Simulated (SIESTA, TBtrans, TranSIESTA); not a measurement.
# Transport through Au(111) with the stacking steps -, first of a series, part 2 of 2

How does the conductance change along a series of junctions, the first being Au(111) with the stacking steps -? The current runs along the third cell vector; the first and last atoms are layers of the leads.

SIESTA 5.4.2, TranSIESTA 5.4.2 and TBtrans 5.4.2; PBE, numerical atomic orbitals (DZP), PseudoDojo norm-conserving files converted to PSML; Green functions with half-infinite leads (the session's first sound run).

So far, transmission at the Fermi level: step 4 (T(E) at 0 V, 14 atoms, case reversed stacking steps 1) 0.764; step 6 (16 atoms, case reversed stacking steps 2) 0.795; step 8 (15 atoms, case reversed stacking steps 3) 0.795.

## 9. Self-consistent junction, 0 V, 17 atoms, case reversed stacking steps 4

This step: PBE, numerical atomic orbitals (DZP), PseudoDojo norm-conserving files converted to PSML; open system by non-equilibrium Green functions (TranSIESTA 5.4.2).

System of this step: Au(111) with the stacking steps - - - -. The cell holds 17 atoms: 17 Au. Cell: a = 2.949 Å, b = 2.949 Å, c = 40.928 Å, α = 90.0°, β = 90.0°, γ = 60.0°. Regions: left electrode layer, 3 atoms (3 Au); scattering region, 11 atoms (11 Au); right electrode layer, 3 atoms (3 Au). The structure's axis is c.

Changed here: reversed stacking steps 4.

DEV.fdf reads:

```
SystemLabel DEV
NumberOfAtoms 17
NumberOfSpecies 1
%block ChemicalSpeciesLabel
  1 79 Au
%endblock ChemicalSpeciesLabel
LatticeConstant 1.0 Ang
%block LatticeVectors
  2.948635 0.000000 0.000000
  1.474318 2.553593 0.000000
  0.000000 0.000000 40.928361
%endblock LatticeVectors
AtomicCoordinatesFormat Ang
%block AtomicCoordinatesAndAtomicSpecies
  0.000000 0.000000 1.203775 1
  1.474318 0.851198 3.611326 1
  2.948635 1.702395 6.018877 1
  0.000000 0.000000 8.426427 1
  1.474318 0.851198 10.833978 1
  2.948635 1.702395 13.241528 1
  1.474318 0.851198 15.649079 1
  0.000000 0.000000 18.056630 1
  2.948635 1.702395 20.464180 1
  1.474318 0.851198 22.871731 1
  2.948635 1.702395 25.279282 1
  0.000000 0.000000 27.686832 1
  1.474318 0.851198 30.094383 1
  2.948635 1.702395 32.501933 1
  0.000000 0.000000 34.909484 1
  1.474318 0.851198 37.317035 1
  2.948635 1.702395 39.724585 1
%endblock AtomicCoordinatesAndAtomicSpecies
XC.Functional GGA
XC.Authors PBE
PAO.BasisSize DZP
PAO.EnergyShift 0.01 Ry
PAO.SplitNorm 0.15
Mesh.Cutoff 300 Ry
ElectronicTemperature 300 K
Spin non-polarized
MaxSCFIterations 200
SCF.MustConverge true
SCF.DM.Tolerance 0.002
SCF.H.Tolerance 0.03 eV
TS.SCF.DM.Tolerance 0.0001
TS.SCF.H.Tolerance 2.205e-04 Ry
SCF.Mixer.Method Pulay
SCF.Mixer.Weight 0.05
SCF.Mixer.History 10
WriteMullikenPop 1
%block kgrid.MonkhorstPack
  10 0 0 0.0
  0 10 0 0.0
  0 0 2 0.0
%endblock kgrid.MonkhorstPack
%block TS.Elecs
  Left
  Right
%endblock TS.Elecs
%block TS.Elec.Left
  HS ELEC.TSHS
  DM-init bulk
  chemical-potential Left
  semi-inf-direction -A3
  electrode-position 1
  bulk true
  Eta 0.0001 eV
  Out-of-core true
  tbt.Out-of-core false
%endblock TS.Elec.Left
%block TS.Elec.Right
  HS ELEC.TSHS
  DM-init bulk
  chemical-potential Right
  semi-inf-direction +A3
  electrode-position end -1
  bulk true
  Eta 0.0001 eV
  Out-of-core true
  tbt.Out-of-core false
%endblock TS.Elec.Right
%block TS.ChemPots
  Left
  Right
%endblock TS.ChemPots
%block TS.ChemPot.Left
  mu V/2
  contour.eq
    begin
      C-Left
      T-Left
    end
%endblock TS.ChemPot.Left
%block TS.Contour.C-Left
  part circle
  from -130.0 eV + V/2 to -10 kT + V/2
  points 40
  method g-legendre
%endblock TS.Contour.C-Left
%block TS.Contour.T-Left
  part tail
  from prev to inf
  points 10
  method g-fermi
%endblock TS.Contour.T-Left
%block TS.ChemPot.Right
  mu -V/2
  contour.eq
    begin
      C-Right
      T-Right
    end
%endblock TS.ChemPot.Right
%block TS.Contour.C-Right
  part circle
  from -130.0 eV - V/2 to -10 kT - V/2
  points 40
  method g-legendre
%endblock TS.Contour.C-Right
%block TS.Contour.T-Right
  part tail
  from prev to inf
  points 10
  method g-fermi
%endblock TS.Contour.T-Right
TS.Elecs.Neglect.Principal true
TS.Contours.Eq.Pole 2.5 eV
%block TS.Contours.nEq
  neq
%endblock TS.Contours.nEq
%block TS.Contour.nEq.neq
  part line
  from -|V|/2 - 5 kT to |V|/2 + 5 kT
  delta 0.02 eV
  method mid-rule
%endblock TS.Contour.nEq.neq
Diag.ParallelOverK true
SaveElectrostaticPotential true
DM.UseSaveDM true
SolutionMethod transiesta
TS.Voltage 0 eV
TS.SCF.dQ.Converge false
TS.Contours.nEq.Eta 0.005 eV
```

The run is started by

```sh
> OMP_NUM_THREADS=1 mpirun -n 4 siesta DEV.fdf > s3.scf0.out
```

It took 2 min on 4 MPI ranks of Arm Neoverse V2, shared host; peak memory 0.86 GiB.

The open region is not held to a fixed charge; it ends 9.1e-4 electron over neutrality, which is small.

## 10. T(E) at 0 V, 17 atoms, case reversed stacking steps 4

This step: PBE, numerical atomic orbitals (DZP), PseudoDojo norm-conserving files converted to PSML; open system by non-equilibrium Green functions (TBtrans 5.4.2).

TBT.fdf reads:

```
TS.Voltage 0 eV
%block TBT.k
  18 0 0 0.0
  0 18 0 0.0
  0 0 1 0.0
%endblock TBT.k
%block TBT.Contour.line
  from -1.02 eV to 1.02 eV
  delta 0.04 eV
  method mid-rule
%endblock TBT.Contour.line
TBT.T.Bulk true
TBT.DOS.Gf true
TBT.T.Eig 0
TBT.Elecs.Eta 0.0001 eV
%include DEV.fdf
```

The run is started by

```sh
> OMP_NUM_THREADS=1 mpirun -n 4 tbtrans TBT.fdf > s3.tbt0.out
```

Elapsed: 44 s, on 4 MPI ranks; peak memory 0.19 GiB.

One spin. Table of transmission by energy, zero at the Fermi level:

| energy (eV) | transmission |
| --- | --- |
| -1.000 | 0.620 |
| -0.920 | 0.640 |
| -0.880 | 0.641 |
| -0.800 | 0.652 |
| -0.720 | 0.659 |
| -0.640 | 0.656 |
| -0.600 | 0.652 |
| -0.520 | 0.653 |
| -0.440 | 0.656 |
| -0.360 | 0.670 |
| -0.320 | 0.703 |
| -0.240 | 0.803 |
| -0.200 | 0.811 |
| -0.160 | 0.809 |
| -0.120 | 0.786 |
| -0.040 | 0.776 |
| 0.000 | 0.774 |
| 0.040 | 0.774 |
| 0.120 | 0.775 |
| 0.160 | 0.776 |
| 0.240 | 0.778 |
| 0.320 | 0.785 |
| 0.360 | 0.790 |
| 0.440 | 0.798 |
| 0.520 | 0.779 |
| 0.600 | 0.841 |
| 0.640 | 0.851 |
| 0.720 | 0.867 |
| 0.800 | 0.869 |
| 0.880 | 0.868 |
| 0.920 | 0.869 |
| 1.000 | 0.871 |

The conductance is 0.775 G0, 1.5 % over that of the case reversed stacking steps 1. Per area that is a resistance of 0.00125 Ω µm², or 0.0467 fΩ m² once the contact resistance of the lead's 0.8054 channels (thermal mean) is taken off.

## 11. The junction at zero bias, 19 atoms, case reversed stacking steps 5

This step: PBE, numerical atomic orbitals (DZP), PseudoDojo norm-conserving files converted to PSML; open system by non-equilibrium Green functions (TranSIESTA 5.4.2).

System of this step: Au(111) with the stacking steps - - - - -. The cell holds 19 atoms: 19 Au. Cell: a = 2.949 Å, b = 2.949 Å, c = 45.743 Å, α = 90.0°, β = 90.0°, γ = 60.0°. Regions: left electrode layer, 3 atoms (3 Au); scattering region, 13 atoms (13 Au); right electrode layer, 3 atoms (3 Au). The structure's axis is c.

Changed here: reversed stacking steps 5.

DEV.fdf: that of step 9 with these lines changed.

```diff
@@ -1,3 +1,3 @@
 SystemLabel DEV
-NumberOfAtoms 17
+NumberOfAtoms 19
 NumberOfSpecies 1
@@ -10,3 +10,3 @@
   1.474318 2.553593 0.000000
-  0.000000 0.000000 40.928361
+  0.000000 0.000000 45.743462
 %endblock LatticeVectors
@@ -24,9 +24,11 @@
   1.474318 0.851198 22.871731 1
-  2.948635 1.702395 25.279282 1
-  0.000000 0.000000 27.686832 1
-  1.474318 0.851198 30.094383 1
-  2.948635 1.702395 32.501933 1
-  0.000000 0.000000 34.909484 1
-  1.474318 0.851198 37.317035 1
-  2.948635 1.702395 39.724585 1
+  0.000000 0.000000 25.279282 1
+  1.474318 0.851198 27.686832 1
+  2.948635 1.702395 30.094383 1
+  0.000000 0.000000 32.501933 1
+  1.474318 0.851198 34.909484 1
+  2.948635 1.702395 37.317035 1
+  0.000000 0.000000 39.724585 1
+  1.474318 0.851198 42.132136 1
+  2.948635 1.702395 44.539687 1
 %endblock AtomicCoordinatesAndAtomicSpecies
```

The run is started by

```sh
> OMP_NUM_THREADS=1 mpirun -n 4 siesta DEV.fdf > s4.scf0.out
```

Wall time 2.4 min (4 MPI ranks); peak memory 0.9 GiB.

The open region is not held to a fixed charge; it ends 0.0029 electron over neutrality, which is small.

## 12. T(E) at 0 V, 19 atoms, case reversed stacking steps 5

This step: PBE, numerical atomic orbitals (DZP), PseudoDojo norm-conserving files converted to PSML; open system by non-equilibrium Green functions (TBtrans 5.4.2).

TBT.fdf is that of step 10.

The run is started by

```sh
> OMP_NUM_THREADS=1 mpirun -n 4 tbtrans TBT.fdf > s4.tbt0.out
```

It took 44 s on 4 MPI ranks; peak memory 0.22 GiB.

One spin. Table of transmission by energy, zero at the Fermi level:

energy (eV), transmission and a bar from the least value:
```
   -1.000      0.637 
   -0.960      0.642 #
   -0.880      0.651 ##
   -0.840      0.653 ##
   -0.800      0.641 #
   -0.720      0.641 #
   -0.680      0.646 #
   -0.640      0.650 ##
   -0.560      0.653 ##
   -0.520      0.657 ##
   -0.440      0.668 ####
   -0.400      0.664 ###
   -0.360      0.667 ####
   -0.280      0.801 ####################
   -0.240      0.801 ####################
   -0.200      0.791 ###################
   -0.120      0.765 ################
   -0.080      0.766 ################
   -0.040      0.769 ################
    0.000      0.772 #################
    0.040      0.774 #################
    0.080      0.775 #################
    0.120      0.777 #################
    0.200      0.787 ###################
    0.240      0.794 ###################
    0.280      0.798 ####################
    0.360      0.791 ###################
    0.400      0.787 ###################
    0.440      0.786 ###################
    0.520      0.775 #################
    0.560      0.802 #####################
    0.640      0.849 ##########################
    0.680      0.852 ###########################
    0.720      0.864 ############################
    0.800      0.865 ############################
    0.840      0.868 #############################
    0.880      0.871 #############################
    0.960      0.879 ##############################
    1.000      0.876 ##############################
```

The conductance is 0.772 G0, 1.0 % over that of the case reversed stacking steps 1. By hand: Mott's formula S = −(π²k²T/3e) d ln T/dE has the factor 7.33 µV/K × eV at 300 K; T(−0.05 eV) = 0.7686 and T(+0.05 eV) = 0.7743 give a slope of 0.0740 per eV and S ≈ -0.542 µV/K, against -0.456 from the full integral. Per area that is a resistance of 0.00126 Ω µm², or 0.0524 fΩ m² once the contact resistance of the lead's 0.8054 channels (thermal mean) is taken off.

## 13. The junction at zero bias, 20 atoms, case reversed stacking steps 7

This step: PBE, numerical atomic orbitals (DZP), PseudoDojo norm-conserving files converted to PSML; open system by non-equilibrium Green functions (TranSIESTA 5.4.2).

System of this step: Au(111) with the stacking steps - - - - - - -. The cell holds 20 atoms: 20 Au. Its edges and angles: a = 2.949 Å, b = 2.949 Å, c = 48.151 Å, α = 90.0°, β = 90.0°, γ = 60.0°. Regions: left electrode layer, 3 atoms (3 Au); scattering region, 14 atoms (14 Au); right electrode layer, 3 atoms (3 Au). The structure's axis is c.

Changed here: reversed stacking steps 7.

DEV.fdf: that of step 11 with these lines changed.

```diff
@@ -1,3 +1,3 @@
 SystemLabel DEV
-NumberOfAtoms 19
+NumberOfAtoms 20
 NumberOfSpecies 1
@@ -10,3 +10,3 @@
   1.474318 2.553593 0.000000
-  0.000000 0.000000 45.743462
+  0.000000 0.000000 48.151012
 %endblock LatticeVectors
@@ -25,10 +25,11 @@
   0.000000 0.000000 25.279282 1
-  1.474318 0.851198 27.686832 1
-  2.948635 1.702395 30.094383 1
-  0.000000 0.000000 32.501933 1
-  1.474318 0.851198 34.909484 1
-  2.948635 1.702395 37.317035 1
-  0.000000 0.000000 39.724585 1
-  1.474318 0.851198 42.132136 1
-  2.948635 1.702395 44.539687 1
+  2.948635 1.702395 27.686832 1
+  1.474318 0.851198 30.094383 1
+  2.948635 1.702395 32.501933 1
+  0.000000 0.000000 34.909484 1
+  1.474318 0.851198 37.317035 1
+  2.948635 1.702395 39.724585 1
+  0.000000 0.000000 42.132136 1
+  1.474318 0.851198 44.539687 1
+  2.948635 1.702395 46.947237 1
 %endblock AtomicCoordinatesAndAtomicSpecies
```

The run is started by

```sh
> OMP_NUM_THREADS=1 mpirun -n 4 siesta DEV.fdf > s5.scf0.out
```

Run time: 2.8 min. Hardware: 4 MPI ranks; peak memory 0.92 GiB.

The open region is not held to a fixed charge; it ends 0.0019 electron over neutrality, which is small.

## 14. Transmission at zero bias, 20 atoms, case reversed stacking steps 7

This step: PBE, numerical atomic orbitals (DZP), PseudoDojo norm-conserving files converted to PSML; open system by non-equilibrium Green functions (TBtrans 5.4.2).

TBT.fdf is that of step 12.

The run is started by

```sh
> OMP_NUM_THREADS=1 mpirun -n 4 tbtrans TBT.fdf > s5.tbt0.out
```

It took 44 s on 4 MPI ranks; peak memory 0.21 GiB.

One spin. Transmission against energy, zero at the Fermi level:

| energy (eV) | transmission |
| --- | --- |
| -1.000 | 0.643 |
| -0.920 | 0.632 |
| -0.800 | 0.643 |
| -0.720 | 0.655 |
| -0.600 | 0.657 |
| -0.520 | 0.651 |
| -0.440 | 0.655 |
| -0.320 | 0.773 |
| -0.240 | 0.754 |
| -0.160 | 0.770 |
| -0.040 | 0.773 |
| 0.000 | 0.780 |
| 0.040 | 0.791 |
| 0.080 | 0.797 |
| 0.160 | 0.788 |
| 0.240 | 0.782 |
| 0.320 | 0.781 |
| 0.440 | 0.796 |
| 0.520 | 0.776 |
| 0.600 | 0.836 |
| 0.720 | 0.869 |
| 0.800 | 0.870 |
| 0.920 | 0.870 |
| 1.000 | 0.876 |

The conductance is 0.781 G0, 2.3 % over that of the case reversed stacking steps 1. Per area that is a resistance of 0.00124 Ω µm², or 0.0373 fΩ m² once the contact resistance of the lead's 0.8054 channels (thermal mean) is taken off.

## 15. Self-consistent junction, 0 V, 22 atoms, case reversed stacking steps 8

This step: PBE, numerical atomic orbitals (DZP), PseudoDojo norm-conserving files converted to PSML; open system by non-equilibrium Green functions (TranSIESTA 5.4.2).

System of this step: Au(111) with the stacking steps - - - - - - - -. The cell holds 22 atoms: 22 Au. Cell: a = 2.949 Å, b = 2.949 Å, c = 52.966 Å, α = 90.0°, β = 90.0°, γ = 60.0°. Regions: left electrode layer, 3 atoms (3 Au); scattering region, 16 atoms (16 Au); right electrode layer, 3 atoms (3 Au). The structure's axis is c.

Changed here: reversed stacking steps 8.

DEV.fdf: that of step 13 with these lines changed.

```diff
@@ -1,3 +1,3 @@
 SystemLabel DEV
-NumberOfAtoms 20
+NumberOfAtoms 22
 NumberOfSpecies 1
@@ -10,3 +10,3 @@
   1.474318 2.553593 0.000000
-  0.000000 0.000000 48.151012
+  0.000000 0.000000 52.966114
 %endblock LatticeVectors
@@ -27,9 +27,11 @@
   1.474318 0.851198 30.094383 1
-  2.948635 1.702395 32.501933 1
-  0.000000 0.000000 34.909484 1
-  1.474318 0.851198 37.317035 1
-  2.948635 1.702395 39.724585 1
-  0.000000 0.000000 42.132136 1
-  1.474318 0.851198 44.539687 1
-  2.948635 1.702395 46.947237 1
+  0.000000 0.000000 32.501933 1
+  1.474318 0.851198 34.909484 1
+  2.948635 1.702395 37.317035 1
+  0.000000 0.000000 39.724585 1
+  1.474318 0.851198 42.132136 1
+  2.948635 1.702395 44.539687 1
+  0.000000 0.000000 46.947237 1
+  1.474318 0.851198 49.354788 1
+  2.948635 1.702395 51.762338 1
 %endblock AtomicCoordinatesAndAtomicSpecies
```

The run is started by

```sh
> OMP_NUM_THREADS=1 mpirun -n 4 siesta DEV.fdf > s6.scf0.out
```

Elapsed: 3.6 min, on 4 MPI ranks; peak memory 0.96 GiB.

The open region is not held to a fixed charge; it ends 0.0024 electron over neutrality, which is small.

## 16. T(E) at 0 V, 22 atoms, case reversed stacking steps 8

This step: PBE, numerical atomic orbitals (DZP), PseudoDojo norm-conserving files converted to PSML; open system by non-equilibrium Green functions (TBtrans 5.4.2).

TBT.fdf is that of step 14.

The run is started by

```sh
> OMP_NUM_THREADS=1 mpirun -n 4 tbtrans TBT.fdf > s6.tbt0.out
```

The job ended after 45 s (4 MPI ranks; peak memory 0.22 GiB).

One spin. Transmission against energy, zero at the Fermi level:

energy (eV), transmission and a bar from the least value:
```
   -1.000      0.625 
   -0.920      0.627 
   -0.880      0.630 #
   -0.800      0.647 ###
   -0.720      0.656 ####
   -0.640      0.657 ####
   -0.600      0.653 ###
   -0.520      0.652 ###
   -0.440      0.665 #####
   -0.360      0.701 #########
   -0.320      0.737 #############
   -0.240      0.757 ################
   -0.160      0.782 ###################
   -0.120      0.770 #################
   -0.040      0.785 ###################
    0.000      0.793 ####################
    0.040      0.791 ####################
    0.120      0.782 ###################
    0.160      0.778 ##################
    0.240      0.780 ###################
    0.320      0.797 #####################
    0.360      0.793 ####################
    0.440      0.780 ###################
    0.520      0.791 ####################
    0.600      0.844 ##########################
    0.640      0.840 ##########################
    0.720      0.860 ############################
    0.800      0.868 #############################
    0.880      0.875 ##############################
    0.920      0.872 ##############################
    1.000      0.871 ##############################
```

The conductance is 0.788 G0, 3.1 % over that of the case reversed stacking steps 1. Per area that is a resistance of 0.00123 Ω µm².

## 17. Side by side

Results by setting:

| case | conductance (G₀) |
| --- | --- |
| reversed stacking steps 1 | 0.7639 |
| reversed stacking steps 2 | 0.7950 |
| reversed stacking steps 3 | 0.7939 |
| reversed stacking steps 4 | 0.7754 |
| reversed stacking steps 5 | 0.7718 |
| reversed stacking steps 7 | 0.7812 |
| reversed stacking steps 8 | 0.7878 |

The runs together. The transmission by energy, zero at the Fermi level:

| energy (eV) | reversed stacking steps 1 | reversed stacking steps 2 | reversed stacking steps 3 | reversed stacking steps 5 | reversed stacking steps 7 | reversed stacking steps 8 |
| --- | --- | --- | --- | --- | --- | --- |
| -1.000 | 0.628 | 0.656 | 0.629 | 0.637 | 0.643 | 0.625 |
| -0.920 | 0.641 | 0.657 | 0.632 | 0.642 | 0.632 | 0.627 |
| -0.840 | 0.650 | 0.654 | 0.641 | 0.653 | 0.630 | 0.650 |
| -0.760 | 0.654 | 0.654 | 0.648 | 0.638 | 0.657 | 0.645 |
| -0.680 | 0.655 | 0.662 | 0.653 | 0.646 | 0.660 | 0.658 |
| -0.600 | 0.655 | 0.663 | 0.649 | 0.650 | 0.657 | 0.653 |
| -0.520 | 0.659 | 0.664 | 0.649 | 0.657 | 0.651 | 0.652 |
| -0.440 | 0.664 | 0.669 | 0.651 | 0.668 | 0.655 | 0.665 |
| -0.360 | 0.670 | 0.675 | 0.657 | 0.667 | 0.699 | 0.701 |
| -0.280 | 0.742 | 0.746 | 0.746 | 0.801 | 0.760 | 0.736 |
| -0.200 | 0.760 | 0.780 | 0.794 | 0.791 | 0.762 | 0.774 |
| -0.120 | 0.753 | 0.781 | 0.794 | 0.765 | 0.767 | 0.770 |
| -0.040 | 0.761 | 0.791 | 0.798 | 0.769 | 0.773 | 0.785 |
| 0.000 | 0.764 | 0.795 | 0.795 | 0.772 | 0.780 | 0.793 |
| 0.040 | 0.767 | 0.799 | 0.791 | 0.774 | 0.791 | 0.791 |
| 0.120 | 0.774 | 0.802 | 0.783 | 0.777 | 0.793 | 0.782 |
| 0.200 | 0.781 | 0.801 | 0.779 | 0.787 | 0.785 | 0.777 |
| 0.280 | 0.788 | 0.796 | 0.777 | 0.798 | 0.780 | 0.788 |
| 0.360 | 0.794 | 0.791 | 0.777 | 0.791 | 0.787 | 0.793 |
| 0.440 | 0.798 | 0.787 | 0.782 | 0.786 | 0.796 | 0.780 |
| 0.520 | 0.784 | 0.772 | 0.773 | 0.775 | 0.776 | 0.791 |
| 0.600 | 0.838 | 0.828 | 0.837 | 0.848 | 0.836 | 0.844 |
| 0.680 | 0.848 | 0.844 | 0.852 | 0.852 | 0.852 | 0.867 |
| 0.760 | 0.866 | 0.863 | 0.872 | 0.865 | 0.868 | 0.864 |
| 0.840 | 0.873 | 0.869 | 0.875 | 0.868 | 0.871 | 0.871 |
| 0.920 | 0.877 | 0.870 | 0.877 | 0.874 | 0.870 | 0.872 |
| 1.000 | 0.879 | 0.871 | 0.872 | 0.876 | 0.876 | 0.871 |

## 18. The series

This step: conductance over a series of junctions (SIESTA post-processed).

The members are gathered to read the trend.

Table of conductance by reversed stacking steps:

| reversed stacking steps | conductance (G0 = 2e²/h, a cell) |
| --- | --- |
| 1.00 | 0.764 |
| 2.00 | 0.795 |
| 3.00 | 0.794 |
| 4.00 | 0.775 |
| 5.00 | 0.772 |
| 7.00 | 0.781 |
| 8.00 | 0.788 |

## 19. What came out

```json
{"conductance, reversed stacking steps 1": "0.764 G₀", "conductance, reversed stacking steps 8": "0.788 G₀"}
```

**Reading.** The conductance goes from 0.764 to 0.788 G0 as the reversed stacking steps goes from 1 to 8, not monotonically: its largest value, 0.795 G0, lies at 2 and its least, 0.764 G0, at 1. In the case reversed stacking steps 1 the junction passes 95 % of what the lead's channels allow, close to ballistic. The geometry stands as built, unrelaxed. The transverse mesh and the energy step were not refined, so the conductance is not shown to be converged. TranSIESTA warns that the electrodes have fewer than the 20 k-points along the current that it recommends. Spin-orbit coupling is left out. Of the session's 25 records, 9 are not shown: repeated electrode runs and relaxations, cycles of the same form as earlier ones, some side tests of settings, or summaries that rest on unsound runs.

[Logs are printed without paths, hosts, clocks, repeated set-up lines and the standing remarks that a program may print on its own settings, such as how far it seeks lower states.]

[Hosts, paths, dates, database ids (printed as entryN), source tags and the programs' standing remarks are cut or masked in the printed files.]
